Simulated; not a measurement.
# CN on Fe(100): change of the work function, part 2 of 5

How does CN on the hollow site change the work function of Fe(100) as the layer fills?

Plane-wave DFT, PBEsol, built-in PAW (the session's first sound run).

So far, work function, upper face (eV): step 2 (the clean slab) 3.99.

In doubt: Bader basins on short bonds can need a finer grid, which would bear on Bader charges.

## (3) The covered slab, k-mesh 5×5×1, coverage 0.25 ML

System of this step: CN/Fe(100). The cell holds 22 atoms: 20 Fe, 1 C and 1 N. Cell: a = 5.740 Å, b = 5.740 Å, c = 25.147 Å, α = 90.0°, β = 90.0°, γ = 90.0°. Vacuum lies along c.

The clean slab as it ended is repeated in the plane and the adsorbate is set on one face; the cell's size fixes the coverage, and the k-mesh shrinks with it to keep the sampling density about even. Adsorbate and upper layers relax, since the dipole depends on the height.

The input, input.yaml:

```yaml
crystal:
  lattice:
    - [5.74, 0.0, 0.0]
    - [0.0, 5.74, 0.0]
    - [0.0, 0.0, 25.1471920776]
  atoms:
    - { symbol: Fe, position: [0.0, 0.0, 0.3578928404], spin: 2.97 }
    - { symbol: Fe, position: [0.25, 0.25, 0.4149568655], spin: 2.3 }
    - { symbol: Fe, position: [0.0, 0.0, 0.4686941657], spin: 2.38 }
    - { symbol: Fe, position: [0.25, 0.25, 0.5241174619], spin: 2.18 }
    - { symbol: Fe, position: [0.0, 0.0, 0.5753004961], spin: 2.86 }
    - { symbol: Fe, position: [0.0, 0.5, 0.3578928404], spin: 2.97 }
    - { symbol: Fe, position: [0.25, 0.75, 0.4149568655], spin: 2.3 }
    - { symbol: Fe, position: [0.0, 0.5, 0.4686941657], spin: 2.38 }
    - { symbol: Fe, position: [0.25, 0.75, 0.5241174619], spin: 2.18 }
    - { symbol: Fe, position: [0.0, 0.5, 0.5753004961], spin: 2.86 }
    - { symbol: Fe, position: [0.5, 0.0, 0.3578928404], spin: 2.97 }
    - { symbol: Fe, position: [0.75, 0.25, 0.4149568655], spin: 2.3 }
    - { symbol: Fe, position: [0.5, 0.0, 0.4686941657], spin: 2.38 }
    - { symbol: Fe, position: [0.75, 0.25, 0.5241174619], spin: 2.18 }
    - { symbol: Fe, position: [0.5, 0.0, 0.5753004961], spin: 2.86 }
    - { symbol: Fe, position: [0.5, 0.5, 0.3578928404], spin: 2.97 }
    - { symbol: Fe, position: [0.75, 0.75, 0.4149568655], spin: 2.3 }
    - { symbol: Fe, position: [0.5, 0.5, 0.4686941657], spin: 2.38 }
    - { symbol: Fe, position: [0.75, 0.75, 0.5241174619], spin: 2.18 }
    - { symbol: Fe, position: [0.5, 0.5, 0.5753004961], spin: 2.86 }
    - { symbol: C, position: [0.25, 0.25, 0.5951834317] }
    - { symbol: "N", position: [0.25, 0.25, 0.6421071596] }
magnetization:
  spin_polarized: true
kpoints:
  mp_grid: { grid: [5, 5, 1] }
hamiltonian:
  xc: pbesol
scf:
  occupations: { method: fermi_dirac, width: 0.1 }
  convergence: { dr2_threshold: 1.0e-08 }
efield:
  axis: 3
  dipole_correction: true
  ramp_position: 0.97
  ramp_width: 0.06
relax:
  f_tol: 0.02
  max_steps: 60
  constraints: [{ sites: [0, 1, 5, 6, 10, 11, 15, 16] }]
output:
  bader: true
  dos: { projected: true, e_range: [-8, 4] }
  write_potential: true
  write_density: true
  volumetric_format: npy
  elf: true
```

Started as:

```bash
$ dft run input.yaml --threads 4 --pin off --max-ram 12288MiB --backend cpu --events-out ev --progress --plain --runs-dir out
```

Numbers of over 12 decimals in the logs are rounded to 6 here.

Log:

```text
[...]
Crystal: 22 atoms, lattice volume = 828.540 Å³
Basis set: ecut = 420 eV, 16257 PW (Γ), exchange–correlation on 80×80×360 points (8 copies of the dense FFT grid, shifted against one another)
Bands: 228, of which v1, the nominal top of the filled ones, is band 165 counted from 1 (164 counted from 0)
Symmetry: 8 space group operations
k-points: 6 of 25
[...]
Starting moments: Σ|m| = 50.76 μB on 20 of 22 sites
[...]
SCF iter   1: F=—  HF=-89591.659611 eV  |F-HF|=—  |Δ(HF+E_count)|=         —  Δρ=4.58e-2 (↑2.30e-2 ↓4.58e-2)  dr2=6.14e1  dr2_m=2.67e0  M=49.701 μB ∫|m|=50.202 μB  β_m=1.00  ethr=3.10e-3  p=0.000 e·Å  D=1.01e-6 V/Å  ΔV_dip=-0.00 eV  dr2_dipole=2.50e0  V_vac-E_F(+/−)=7.51/7.51 eV  ⟨swp⟩=9.2  Hψ=14649  notcnv=0  defer=174
[...]
SCF iter  18: F=-89589.642342 eV  HF=-89589.642342 eV  |F-HF|=2.88e-9  |Δ(HF+E_count)|=   3.91e-9  Δρ=2.40e-7 (↑1.52e-7 ↓2.40e-7)  dr2=2.15e-9  dr2_m=8.15e-11  M=50.985 μB ∫|m|=52.830 μB  ethr=1.00e-12  p=-0.250 e·Å  D=-5.47e-2 V/Å  ΔV_dip=1.37 eV  dr2_dipole=4.55e-10  V_vac-E_F(+/−)=5.32/3.94 eV  ⟨swp⟩=16.2  Hψ=20521  notcnv=0
SCF 1 converged in 18 iterations: F = -89589.642342 eV  dr2 = 2.15e-9
[...]
relax step   1: F+E_penalty+E_count = -89589.64234150 eV  Δ(F+E_penalty+E_count) = +0.000e0 eV  max|allowed force component| = 4.639e0 eV/Å  Δτ_max = 0.0000 Å  (18 SCF iters, accepted)
[...]
SCF iter  12: F=-89589.869763 eV  HF=-89589.869763 eV  |F-HF|=5.27e-9  |Δ(HF+E_count)|=   6.71e-9  Δρ=2.48e-7 (↑2.27e-7 ↓2.48e-7)  dr2=3.28e-9  dr2_m=1.14e-10  M=51.060 μB ∫|m|=52.928 μB  ethr=1.00e-12  p=-0.262 e·Å  D=-5.73e-2 V/Å  ΔV_dip=1.44 eV  dr2_dipole=8.95e-10  V_vac-E_F(+/−)=5.38/3.94 eV  ⟨swp⟩=11.9  Hψ=17912  notcnv=0
SCF 2 converged in 12 iterations: F = -89589.869763 eV  dr2 = 3.28e-9
[...]
relax step   2: F+E_penalty+E_count = -89589.86976338 eV  Δ(F+E_penalty+E_count) = -2.274e-1 eV  max|allowed force component| = 1.315e0 eV/Å  Δτ_max = 0.0664 Å  (12 SCF iters, accepted)
SCF iter   1: F=—  HF=-89589.961403 eV  |F-HF|=—  |Δ(HF+E_count)|=         —  Δρ=2.44e-3 (↑2.06e-3 ↓2.44e-3)  dr2=9.51e-2  dr2_m=1.62e-2  M=51.102 μB ∫|m|=52.986 μB  β_m=1.00  ethr=3.78e-4  p=-0.262 e·Å  D=-5.73e-2 V/Å  ΔV_dip=1.44 eV  dr2_dipole=5.41e-6  V_vac-E_F(+/−)=5.38/3.94 eV  ⟨swp⟩=4.2  Hψ=5442  notcnv=0  defer=262
[...]
SCF iter  12: F=-89589.948226 eV  HF=-89589.948226 eV  |F-HF|=1.82e-9  |Δ(HF+E_count)|=   1.21e-8  Δρ=4.12e-7 (↑4.12e-7 ↓3.03e-7)  dr2=3.87e-9  dr2_m=1.28e-10  M=51.116 μB ∫|m|=53.002 μB  ethr=1.99e-12  p=-0.263 e·Å  D=-5.74e-2 V/Å  ΔV_dip=1.44 eV  dr2_dipole=2.38e-10  V_vac-E_F(+/−)=5.38/3.94 eV  ⟨swp⟩=11.3  Hψ=17814  notcnv=0
SCF 3 converged in 12 iterations: F = -89589.948226 eV  dr2 = 3.87e-9
relax step   3: F+E_penalty+E_count = -89589.94822563 eV  Δ(F+E_penalty+E_count) = -7.846e-2 eV  max|allowed force component| = 5.083e-1 eV/Å  Δτ_max = 0.0429 Å  (12 SCF iters, accepted)
[...]
relax step   4: F+E_penalty+E_count = -89589.96053708 eV  Δ(F+E_penalty+E_count) = -1.231e-2 eV  max|allowed force component| = 6.186e-2 eV/Å  Δτ_max = 0.0412 Å  (12 SCF iters, accepted)
SCF iter   1: F=—  HF=-89589.961709 eV  |F-HF|=—  |Δ(HF+E_count)|=         —  Δρ=3.50e-4 (↑2.42e-4 ↓3.50e-4)  dr2=8.12e-4  dr2_m=4.42e-4  M=51.116 μB ∫|m|=52.991 μB  β_m=1.00  ethr=2.35e-6  p=-0.264 e·Å  D=-5.76e-2 V/Å  ΔV_dip=1.45 eV  dr2_dipole=3.21e-5  V_vac-E_F(+/−)=5.39/3.94 eV  ⟨swp⟩=2.8  Hψ=5262  notcnv=0  defer=230
[...]
SCF iter  10: F=-89589.961312 eV  HF=-89589.961312 eV  |F-HF|=3.97e-9  |Δ(HF+E_count)|=   1.66e-8  Δρ=5.24e-7 (↑2.57e-7 ↓5.24e-7)  dr2=6.22e-9  dr2_m=7.20e-10  M=51.116 μB ∫|m|=52.991 μB  ethr=1.00e-12  p=-0.264 e·Å  D=-5.76e-2 V/Å  ΔV_dip=1.45 eV  dr2_dipole=9.75e-10  V_vac-E_F(+/−)=5.39/3.94 eV  ⟨swp⟩=9.3  Hψ=16788  notcnv=0
SCF 5 converged in 10 iterations: F = -89589.961312 eV  dr2 = 6.22e-9
relax step   5: F+E_penalty+E_count = -89589.96131226 eV  Δ(F+E_penalty+E_count) = -7.752e-4 eV  max|allowed force component| = 9.897e-3 eV/Å  Δτ_max = 0.0068 Å  (10 SCF iters, accepted)
NSCF: frozen V_eff on 6 k-points
[...]
SCF converged after 10 iterations
Magnetization: 51.1156 μB (190.0578 up, 138.9422 down)
Absolute magnetization: 52.9926 μB (∫|ρ↑−ρ↓|, with the PAW one-centre terms)
[...]
Per-site moments (μB) at R_I (Å): [(2.965618, 1.025266), (2.308354, 1.005474), (2.379978, 1.005474), (1.870460, 0.778839), (2.698058, 0.899884), (2.965618, 1.025266), (2.288494, 1.006037), (2.379978, 1.005474), (2.287239, 1.002988), (2.698058, 0.899884), (2.965618, 1.025266), (2.288494, 1.006037), (2.379978, 1.005474), (2.287239, 1.002988), (2.698058, 0.899884), (2.965618, 1.025266), (2.349513, 1.006600), (2.379978, 1.005474), (2.065032, 0.975524), (2.698058, 0.899884), (-0.026064, 0.504553), (0.043017, 0.504553)]
Free energy (F): -89589.961312 eV
[...]
Internal energy: -89589.186231 eV  (E = F + TS)
E sigma→0 (E₀):  -89589.573772 eV
Entropy (-TS):   -0.775081 eV (-35.231 meV/atom)
Fermi energy:    2.067543 eV
Dipole field:    D = -0.057609 V/Å  (p = -0.263778 e·Å, saw-weighted, corrected)
Work function:   Φ+ = 5.3863 eV   Φ− = 3.9376 eV
[...]
--- Forces (eV/Å), atoms counted from 1 ---
  atom   1  Fe     0.00562582     0.00562582     0.75816820
  atom   2  Fe     0.00000000     0.00000000    -0.68478580
  atom   3  Fe    -0.00050806    -0.00050806     0.00124200
  atom   4  Fe     0.00000000     0.00000000     0.00806249
  atom   5  Fe     0.00019243     0.00019243     0.00101227
  atom   6  Fe     0.00562582    -0.00562582     0.75816820
  atom   7  Fe    -0.00000000     0.00000000    -0.79983211
  atom   8  Fe    -0.00050806     0.00050806     0.00124200
  atom   9  Fe    -0.00000000     0.00000000    -0.00485404
  atom  10  Fe     0.00019243    -0.00019243     0.00101227
  atom  11  Fe    -0.00562582     0.00562582     0.75816820
  atom  12  Fe     0.00000000     0.00000000    -0.79983211
  atom  13  Fe     0.00050806    -0.00050806     0.00124200
  atom  14  Fe     0.00000000     0.00000000    -0.00485404
  atom  15  Fe    -0.00019243     0.00019243     0.00101227
  atom  16  Fe    -0.00562582    -0.00562582     0.75816820
  atom  17  Fe     0.00000000     0.00000000    -0.74574004
  atom  18  Fe     0.00050806     0.00050806     0.00124200
  atom  19  Fe    -0.00000000     0.00000000    -0.00364754
  atom  20  Fe    -0.00019243    -0.00019243     0.00101227
  atom  21  C     -0.00000000     0.00000000     0.00375320
  atom  22  N      0.00000000     0.00000000    -0.00989693
  max |Σ_I F_I| component: 6.30e-5 eV/Å
--- Band table (eV; the first three rows and the last of 12) ---
  k-point 0 ↑: bands = [... 161 lower, 0.7514, 0.8289, 0.8626, 0.8626, 0.8841, 0.9330, 0.9828, 1.0261, ... 59 higher]
  k-point 1 ↑: bands = [... 161 lower, 0.7937, 0.8316, 0.8561, 0.8613, 0.8995, 0.9216, 0.9499, 0.9727, ... 59 higher]
  k-point 2 ↑: bands = [... 161 lower, 0.7515, 0.7658, 0.7711, 0.8272, 0.8333, 0.8726, 0.8757, 0.9005, ... 59 higher]
  k-point 5 ↓: bands = [... 161 lower, 3.3270, 3.3573, 3.3882, 3.3916, 3.4571, 3.4964, 3.5106, 3.5427, ... 59 higher]
--- Relaxed structure (5 steps of the walk, 5 accepted, 0 SCFs on fresh bases) ---
  F+E_penalty+E_count = -89589.96131226 eV   max|allowed force component| = 9.897e-3 eV/Å
  atoms:
    - { symbol: Fe, position: [0.0, 0.0, 0.357893] }
    - { symbol: Fe, position: [0.25, 0.25, 0.414957] }
    - { symbol: Fe, position: [0.000202017, 0.000202017, 0.468746] }
    - { symbol: Fe, position: [0.25, 0.25, 0.524107] }
    - { symbol: Fe, position: [-0.0095875, -0.0095875, 0.576739] }
    - { symbol: Fe, position: [0.0, 0.5, 0.357893] }
    - { symbol: Fe, position: [0.25, 0.75, 0.414957] }
    - { symbol: Fe, position: [0.000202017, 0.499798, 0.468746] }
    - { symbol: Fe, position: [0.25, 0.75, 0.523571] }
    - { symbol: Fe, position: [-0.0095875, 0.509588, 0.576739] }
    - { symbol: Fe, position: [0.5, 0.0, 0.357893] }
    - { symbol: Fe, position: [0.75, 0.25, 0.414957] }
    - { symbol: Fe, position: [0.499798, 0.000202017, 0.468746] }
    - { symbol: Fe, position: [0.75, 0.25, 0.523571] }
    - { symbol: Fe, position: [0.509588, -0.0095875, 0.576739] }
    - { symbol: Fe, position: [0.5, 0.5, 0.357893] }
    - { symbol: Fe, position: [0.75, 0.75, 0.414957] }
    - { symbol: Fe, position: [0.499798, 0.499798, 0.468746] }
    - { symbol: Fe, position: [0.75, 0.75, 0.523623] }
    - { symbol: Fe, position: [0.509588, 0.509588, 0.576739] }
    - { symbol: C, position: [0.25, 0.25, 0.599189] }
    - { symbol: N, position: [0.25, 0.25, 0.647829] }
--- Bader charges: 22 sites ---
  site symbol  charge [e]  shift [e]    m [muB]
     0     Fe      0.0612     0.0001     3.1220
     1     Fe     -0.0768     0.0001     2.2707
     2     Fe      0.0250     0.0002     2.3576
     3     Fe      0.1369     0.0005     1.9720
     4     Fe      0.2586     0.0008     2.8815
     5     Fe      0.0612     0.0001     3.1220
     6     Fe     -0.0716     0.0000     2.2509
     7     Fe      0.0250     0.0002     2.3576
     8     Fe     -0.0478     0.0001     2.2531
     9     Fe      0.2586     0.0008     2.8815
    10     Fe      0.0612     0.0001     3.1220
    11     Fe     -0.0717     0.0000     2.2509
    12     Fe      0.0250     0.0002     2.3576
    13     Fe     -0.0478     0.0001     2.2531
    14     Fe      0.2586     0.0008     2.8815
    15     Fe      0.0612     0.0001     3.1220
    16     Fe     -0.0682     0.0000     2.3124
    17     Fe      0.0250     0.0002     2.3576
    18     Fe     -0.1158     0.0002     2.0338
    19     Fe      0.2586     0.0008     2.8815
    20      C      0.0845     0.0052    -0.0382
    21      N     -1.1004     0.0082     0.1123
  estimated error of the sums over rays = 8.1e-4 e
```

It took 13 min on 4 threads of Arm Neoverse V1, shared host; peak memory 4.9 GiB; 49 min of CPU time.

Step by step:

```
step  energy less that of the first step (eV)  largest force component (eV/Å)
   1                                   0.0000                          4.6389
   2                                  -0.2274                          1.3149
   3                                  -0.3059                          0.5083
   4                                  -0.3182                          0.0619
   5                                  -0.3190                          0.0099
```

The run keeps the 8 symmetry operations that it works with, so distortions that break them were not tested.

The atoms that moved most (Å):

```csv
atom,dx,dy,dz,length
N22,0.000,0.000,0.144,0.144
C21,0.000,0.000,0.101,0.101
Fe5,-0.055,-0.055,0.036,0.086
Fe10,-0.055,0.055,0.036,0.086
Fe15,0.055,-0.055,0.036,0.086
Fe20,0.055,0.055,0.036,0.086
Fe9,0.000,0.000,-0.014,0.014
Fe14,0.000,0.000,-0.014,0.014
```

Final coordinates:

```xyz
22
Lattice="5.7400 0.0000 0.0000 0.0000 5.7400 0.0000 0.0000 0.0000 25.1472" Properties=species:S:1:pos:R:3
Fe    0.0000    0.0000    9.0000
Fe    1.4350    1.4350   10.4350
Fe    0.0012    0.0012   11.7877
Fe    1.4350    1.4350   13.1798
Fe   -0.0550   -0.0550   14.5034
Fe    0.0000    2.8700    9.0000
Fe    1.4350    4.3050   10.4350
Fe    0.0012    2.8688   11.7877
Fe    1.4350    4.3050   13.1663
Fe   -0.0550    2.9250   14.5034
Fe    2.8700    0.0000    9.0000
Fe    4.3050    1.4350   10.4350
Fe    2.8688    0.0012   11.7877
Fe    4.3050    1.4350   13.1663
Fe    2.9250   -0.0550   14.5034
Fe    2.8700    2.8700    9.0000
Fe    4.3050    4.3050   10.4350
Fe    2.8688    2.8688   11.7877
Fe    4.3050    4.3050   13.1676
Fe    2.9250    2.9250   14.5034
C     1.4350    1.4350   15.0679
N     1.4350    1.4350   16.2911
```

This step gave:

* energy at zero smearing: -89589.5738 eV
* total moment: 51.12 μB
* work function, upper face: 5.386 eV
* work function, lower face: 3.938 eV
* dipole along the normal: -0.2638 e·Å
* step between the vacuum levels: 1.449 eV

Running mean over 1.435 Å of the planar mean; the ramp of the sawtooth is left out. Table of electron's electrostatic potential energy less the Fermi level by z:

```csv
z (Å),electron's electrostatic potential energy less the Fermi level (eV)
4,3.94
5,3.93
6,3.90
7,3.53
8,-0.778
9,-8.96
10,-9.58
11,-10.3
12,-9.98
13,-10.0
14,-10.8
15,-7.53
16,1.14
17,4.15
18,5.34
19,5.38
20,5.39
21,5.39
22,5.39
```

The density of states has structure finer than the step of the table below, so its rows give means over 0.25 eV, whole bins alone (the curve runs from -8 to 1.98 eV). Peaks (eV: height): total -1.770: 57.6, -1.620: 69.0, -1.470: 64.9, -1.200: 76.5, -1.080: 66.5, -0.960: 75.9, 1.800: 69.3; up -3.670: 53.2, -3.580: 44.3, -1.470: 43.0, -1.290: 48.8, -1.230: 45.9, -1.050: 44.6, -0.960: 56.4; down -1.200: 36.8, 0.840: 39.4, 1.200: 47.6, 1.260: 43.6, 1.440: 48.5, 1.680: 54.4, 1.800: 66.0.

Density of states against energy, zero at the Fermi level; means over each step; values in states/eV a cell:

| energy (eV) | total | up | down |
| --- | --- | --- | --- |
| -7.75 | 0.754 | 0.754 | 0 |
| -7.50 | 1.43 | 0.894 | 0.536 |
| -7.25 | 2.31 | 1.47 | 0.842 |
| -7.00 | 2.07 | 0.641 | 1.42 |
| -6.75 | 4.53 | 3.73 | 0.800 |
| -6.50 | 5.28 | 4.42 | 0.860 |
| -6.25 | 7.44 | 1.78 | 5.66 |
| -6.00 | 4.03 | 2.15 | 1.88 |
| -5.75 | 3.07 | 1.14 | 1.93 |
| -5.50 | 5.22 | 3.09 | 2.13 |
| -5.25 | 4.02 | 3.45 | 0.569 |
| -5.00 | 7.40 | 4.47 | 2.93 |
| -4.75 | 12.8 | 10.9 | 1.93 |
| -4.50 | 18.4 | 14.0 | 4.34 |
| -4.25 | 18.2 | 15.3 | 2.94 |
| -4.00 | 19.7 | 16.3 | 3.42 |
| -3.75 | 27.3 | 22.8 | 4.50 |
| -3.50 | 27.3 | 22.6 | 4.67 |
| -3.25 | 35.2 | 29.5 | 5.72 |
| -3.00 | 27.8 | 21.8 | 6.03 |
| -2.75 | 35.3 | 24.5 | 10.8 |
| -2.50 | 37.6 | 24.1 | 13.5 |
| -2.25 | 27.5 | 16.0 | 11.6 |
| -2.00 | 30.9 | 19.2 | 11.8 |
| -1.75 | 39.0 | 23.2 | 15.8 |
| -1.50 | 41.9 | 21.7 | 20.2 |
| -1.25 | 57.0 | 34.0 | 23.0 |
| -1.00 | 55.0 | 34.4 | 20.5 |
| -0.75 | 36.7 | 21.2 | 15.6 |
| -0.50 | 24.8 | 12.7 | 12.1 |
| -0.25 | 19.1 | 11.6 | 7.48 |
| 0.00 | 25.4 | 7.23 | 18.2 |
| 0.25 | 21.7 | 3.28 | 18.4 |
| 0.50 | 21.0 | 4.52 | 16.4 |
| 0.75 | 20.3 | 2.63 | 17.7 |
| 1.00 | 21.9 | 4.15 | 17.8 |
| 1.25 | 35.1 | 3.93 | 31.1 |
| 1.50 | 29.4 | 3.14 | 26.3 |
| 1.75 | 44.0 | 3.21 | 40.8 |

Projected DOS per atom over height of the atomic layer and energy from the Fermi level. Layers: Fe4 Fe4 Fe4 Fe4 Fe4 C N from below.

Ten even steps from '_' (0.01 states/eV) to '@' (3.02 states/eV), each cell a mean:
```
==******==____
++++==++++____
==::::::==____
**..::..==__..
==::--::==____
--++==++--____
++@@@@@@++____
++@@**%%**____
**====++##__..
**------**__..
%%==++==**____
++==**====____
====--====__..
--::::::::__--
..::--::..__**
__......____..
______________
__________--..
__________##--
__________::..
______________
______________
```
Columns: height of the atomic layer (Å) from 9 to 16.3 (not evenly spaced); rows upwards: energy from the Fermi level (eV) from -7.96 to 1.95.

Projected DOS per atom, spin up over height of the atomic layer and energy from the Fermi level. Layers: Fe4 Fe4 Fe4 Fe4 Fe4 C N from below.

Ten even steps from '0' (0.01 states/eV) to '9' (2.22 states/eV), each cell a mean:
```
0000000
0000000
0000000
0000000
0222000
1434200
2999400
4747500
7332601
7221600
9343700
6464500
5424601
4332201
1242104
0111001
0000000
0000000
0000052
0000021
0000000
0000000
```
Columns: height of the atomic layer (Å) from 9 to 16.3 (not evenly spaced); rows upwards: energy from the Fermi level (eV) from -7.96 to 1.95.

Projected DOS per atom, spin down over height of the atomic layer and energy from the Fermi level. Layers: Fe4 Fe4 Fe4 Fe4 Fe4 C N from below.

Ten even steps from '0' (0.00 states/eV) to '9' (1.94 states/eV), each cell a mean:
```
5998700
8767700
6333500
9121601
6111600
3322200
4444400
4555300
2334301
2323301
2232100
0121000
0111000
0000002
0000004
0000001
0000000
0000042
0000052
0000000
0000000
0000000
```
Columns: height of the atomic layer (Å) from 9 to 16.3 (not evenly spaced); rows upwards: energy from the Fermi level (eV) from -7.96 to 1.95.

Site moment by atom:

| atom | site moment (μB) |
| --- | --- |
| Fe1 | 2.97 |
| Fe2 | 2.31 |
| Fe3 | 2.38 |
| Fe4 | 1.87 |
| Fe5 | 2.70 |
| Fe6 | 2.97 |
| Fe7 | 2.29 |
| Fe8 | 2.38 |
| Fe9 | 2.29 |
| Fe10 | 2.70 |
| Fe11 | 2.97 |
| Fe12 | 2.29 |
| Fe13 | 2.38 |
| Fe14 | 2.29 |
| Fe15 | 2.70 |
| Fe16 | 2.97 |
| Fe17 | 2.35 |
| Fe18 | 2.38 |
| Fe19 | 2.07 |
| Fe20 | 2.70 |
| C21 | -0.03 |
| N22 | 0.04 |

Spin density in the ca plane at fractional y = 0.250, with atoms of Fe and C and N within 0.2 Å of it.

Ten even steps from '0' (-0.1 e/Å³) to '9' (4.5 e/Å³), each cell a mean:
```
00000000000000000000000000000000000000000000
00000000000000000000000000000000000000000000
00000000014300000341000000000000000000000000
00000000039710001793000000000000000000000000
00000000014300000341000000000000000000000000
00000000000000000000000000000000000000000000
00000000000000000000000000000000000000000000
00000000000000000000000000000000000000000000
00000000000000000000000000000000000000000000
00000000002100000120000000000000000000000000
00000000038510001472000000000000000000000000
00000000038510001572000000000000000000000000
00000000002100000120000000000000000000000000
00000000000000000000000000000000000000000000
00000000000000000000000000000000000000000000
```
Columns run along c (16.0 Å, from fractional 0.27 to 0.91 of the cell), rows up along a (5.7 Å). Atoms in or near the plane, at fractional coordinates: Fe at (0.41, 0.25), Fe at (0.52, 0.25), Fe at (0.41, 0.75), Fe at (0.52, 0.75), C at (0.60, 0.25), N at (0.65, 0.25).

Electrostatic potential energy in the ca plane at fractional y = 0.250, with atoms of Fe and C and N within 0.2 Å of it. With pseudopotentials it is smooth inside the atoms' cores, unlike the true potential.

Ten even steps from '0' (-52 eV) to '9' (7 eV), each cell a mean:
```
99999999998899999889999999999999999999999999
99999999865579997556899999999999999999999999
99999999620148984102799999999999999999999999
99999999510038973001699999999999999999999999
99999999720148984103799999999999999999999999
99999999865579997557899999999999999999999999
99999999998899999889999999999999999999999999
99999999999999999999999999999999999999999999
99999999987789998778898889999999999999999999
99999999742368986324785466469999999999999999
99999999610038973001661011017999999999999999
99999999610038973001661011017999999999999999
99999999742368986324785466469999999999999999
99999999987789998778898899999999999999999999
99999999999999999999999999999999999999999999
```
Columns run along c (16.0 Å, from fractional 0.27 to 0.91 of the cell; values clipped at the 3rd and 97th percentile), rows up along a (5.7 Å). Atoms in or near the plane, at fractional coordinates: Fe at (0.41, 0.25), Fe at (0.52, 0.25), Fe at (0.41, 0.75), Fe at (0.52, 0.75), C at (0.60, 0.25), N at (0.65, 0.25).

[end of part 2 of 5]

[Logs are printed without paths, hosts, clocks, repeated set-up lines and the standing remarks that a program may print on its own settings, such as how far it seeks lower states.]

[Hosts, paths, dates, database ids (printed as entryN), source tags and the programs' standing remarks are cut or masked in the printed files.]

[Maps of the electrostatic potential energy from the program leave out the sawtooth potential of an applied field or a dipole correction, so their vacuum need not be flat; planar profiles and work functions include it.]

[The density of states shown here was stored with 400 of the rows of the run's finer table, so its peaks can read low, often by over a quarter, or be missed, and its means over a window can be off by a tenth or more.]
